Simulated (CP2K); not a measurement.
Consider benzaldehyde at its PBE geometry (Å).

```xyz
14

O     2.8740   -1.4553   -0.1310
C     2.3126   -0.3712   -0.2546
C     0.8588   -0.1455   -0.0936
C     0.3349    1.1477   -0.2523
C    -1.0350    1.3722   -0.1010
C    -1.8843    0.3047    0.2085
C    -1.3659   -0.9889    0.3660
C    -0.0007   -1.2140    0.2157
H     2.9011    0.5463   -0.5072
H     1.0062    1.9741   -0.4938
H    -1.4430    2.3754   -0.2229
H    -2.9541    0.4787    0.3268
H    -2.0339   -1.8158    0.6064
H     0.4293   -2.2085    0.3330
```

Method: CP2K XAS_TDP, all-electron GAPW, PBEh(45%), aug-cc-pVDZ, TDA, GW2X-corrected core level, no relativity.

Predict the bright core excitations at the O K edge.

Leading lines: O1 530.79 eV. The leading line of an atom is its first one with 35 % of the strongest within 2.5 eV of its lowest line over the strength cut. Core ionisation energies at this level: O1 537.74 eV.

The first six lines of each atom with a strength over 0.0015:

| atom | energy (eV) | states | strength, one atom | above the computed threshold |
| --- | --- | --- | --- | --- |
| O1 (bonded to C) | 530.79 | 1 | 0.0420 |  |
|  | 536.50 | 1 | 0.0028 |  |
|  | 538.30 | 1 | 0.0035 | yes |
|  | 539.02 | 1 | 0.0026 | yes |
|  | 539.11 | 1 | 0.0020 | yes |
|  | 539.69 | 1 | 0.0031 | yes |

Lines are vertical, at one geometry, with no vibrational structure. GW2X ionisation energies and lines can be off by 1 to 2 eV either way, and a good line position may hide errors that cancel. These values hold no scalar relativity, about 0.4 eV for O 1s. Rydberg lines, and the discretised continuum above threshold, depend on the basis and the box.

Cost of the run (CP2K, core-level spectrum, PBEh(45%), all-electron, C7H6O, 14 atoms, basis aug-cc-pVDZ): 21 s of wall time on 4 threads of Arm Neoverse V2, shared host.

[Banner, clock and machine lines of the logs are left out without a mark of their own.]

[Logs are printed without paths, hosts, clocks, repeated set-up lines and the standing remarks that a program may print on its own settings, such as how far it seeks lower states.]

[Hosts, paths, dates, database ids (printed as entryN), source tags and the programs' standing remarks are cut or masked in the printed files.]
